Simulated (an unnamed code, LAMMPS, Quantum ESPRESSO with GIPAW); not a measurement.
# Reading the 11B spectrum of a model borate glass

The model is a borate glass of 35 atoms, B10Ca5O20, relaxed by DFT. Its 11B parameters were calculated by GIPAW (PBE, shifts against BF3·OEt2), field gradients by PAW.

Simulated spectrum: 11B fast MAS, 7.05 T (96.3 MHz), central transition to second order, lines broadened by 1.8 ppm; rigid lattice, with dipolar and J couplings and satellite transitions left out.

(δ (ppm), intensity): (24.0, 0.00), (22.2, 0.00), (20.4, 0.00), (18.7, 0.00), (16.9, 0.00), (15.1, 0.04), (13.3, 0.12), (11.6, 0.15), (9.8, 0.17), (8.0, 0.25), (6.2, 0.29), (4.4, 0.32), (2.7, 0.33), (0.9, 0.50), (-0.6, 1.00), (-0.9, 0.96), (-2.7, 0.71), (-4.5, 0.61), (-6.2, 0.42), (-8.0, 0.31), (-9.8, 0.19), (-11.6, 0.18), (-13.4, 0.14), (-15.1, 0.09), (-16.9, 0.07), (-18.7, 0.05), (-20.5, 0.04), (-22.2, 0.03), (-24.0, 0.02), (-25.8, 0.01), (-27.6, 0.01), (-29.4, 0.00), (-31.1, 0.00), (-32.9, 0.00), (-34.7, 0.00), (-36.5, 0.00), (-38.1, 0.00)

Well-separated maxima, weaker and overlapping ones left out (ppm: height): -0.6: 1.00.

```csv
line,δ_iso (ppm),span on the shift scale (ppm),|C_Q| (MHz),η_Q
1,16.9,29.2,2.56,0.40
2,16.6,37.9,2.40,0.47
3,15.6,43.5,2.40,0.52
4,15.5,64.7,2.20,0.60
5,14.8,64.0,2.18,0.82
6,14.0,9.3,2.53,0.01
7,13.6,59.4,2.30,0.79
8,1.6,18.1,1.15,0.97
9,0.9,20.7,1.16,0.74
10,-0.4,6.9,0.26,0.38
```

Q: Sort the B atoms by their surroundings.

In the model: B[3]: lines 1, 2, 3, 4, 5, 6, 7; B[4]: lines 8, 9, 10. The classes stand apart in shift or in quadrupolar coupling.

```csv
atom,surroundings,further,mean bond (Å),bridge angle (°),δ_iso (ppm)
B6,B[3],next 3 B,1.380,129,16.9
B1,B[3],next 2 B,1.387,136,16.6
B4,B[3],next 2 B,1.390,141,15.6
B9,B[3],next 2 B,1.394,137,15.5
B10,B[3],next 2 B,1.386,124,14.8
B3,B[3],next 3 B,1.369,136,14.0
B2,B[3],next 2 B,1.375,144,13.6
B8,B[4],next 3 B,1.498,140,1.6
B7,B[4],next 3 B,1.494,143,0.9
B5,B[4],next 4 B,1.490,131,-0.4
```

Higher coordination shields B: the mean shift drops by 15 ppm for each further neighbour. Planar BO3 has the far larger coupling (P_Q 2.5 against 0.9 MHz), which broadens its line and pulls it towards the narrow BO4 line, the more so the weaker the magnet. The shares of structural units belong to this one small cell, cooled at 20 K/ps, and are not those of a real glass; strain and the lack of motion tend to raise C_Q of tetrahedral and modifier sites. Four-coordinate boron with a non-bridging oxygen, which this model holds, is rare in real glasses and comes from the quench potential. The cell's shape was held, which leaves principal stresses that differ by up to 7.4 GPa. The response used a single k-point, (¼, ¼, ¼). In tests on three oxide cells of about 25 atoms that left errors of 1 to 3.5 ppm on Si and Al, under 1 ppm on B, Li and H and 5 to 12 ppm on O (r.m.s., against a shifted 2×2×2 mesh); other nuclei were not tested. Spans missed by up to 10 ppm on Si and Al and by tens of ppm on O, so none are given for anions. The reference line of 11B has a scatter of 0.18 ppm.

Wall times in the study that this comes from, which may hold more runs than are used here (PBE, CaB2O4, 35 atoms), on shared hosts:

| program | run | k-mesh | cutoff | hardware | wall time |
| --- | --- | --- | --- | --- | --- |
| unnamed code | SCF and fields at the nuclei | 2×2×2 | 420 eV | 2 threads of Intel Xeon at 2.30GHz | 15 s |

Each time is that of one step. Some steps read the files of earlier runs, which need not all be listed here.

[Logs are printed without paths, hosts, clocks, repeated set-up lines and the standing remarks that a program may print on its own settings, such as how far it seeks lower states.]

[Hosts, paths, dates, database ids (printed as entryN), source tags and the programs' standing remarks are cut or masked in the printed files.]

[Where a shifted k mesh is named, it is that of the shielding runs; field gradients and relaxations by the unnamed code can have run on the unshifted mesh.]

[This study's Quantum ESPRESSO runs used a patched development version (8.0dev).]
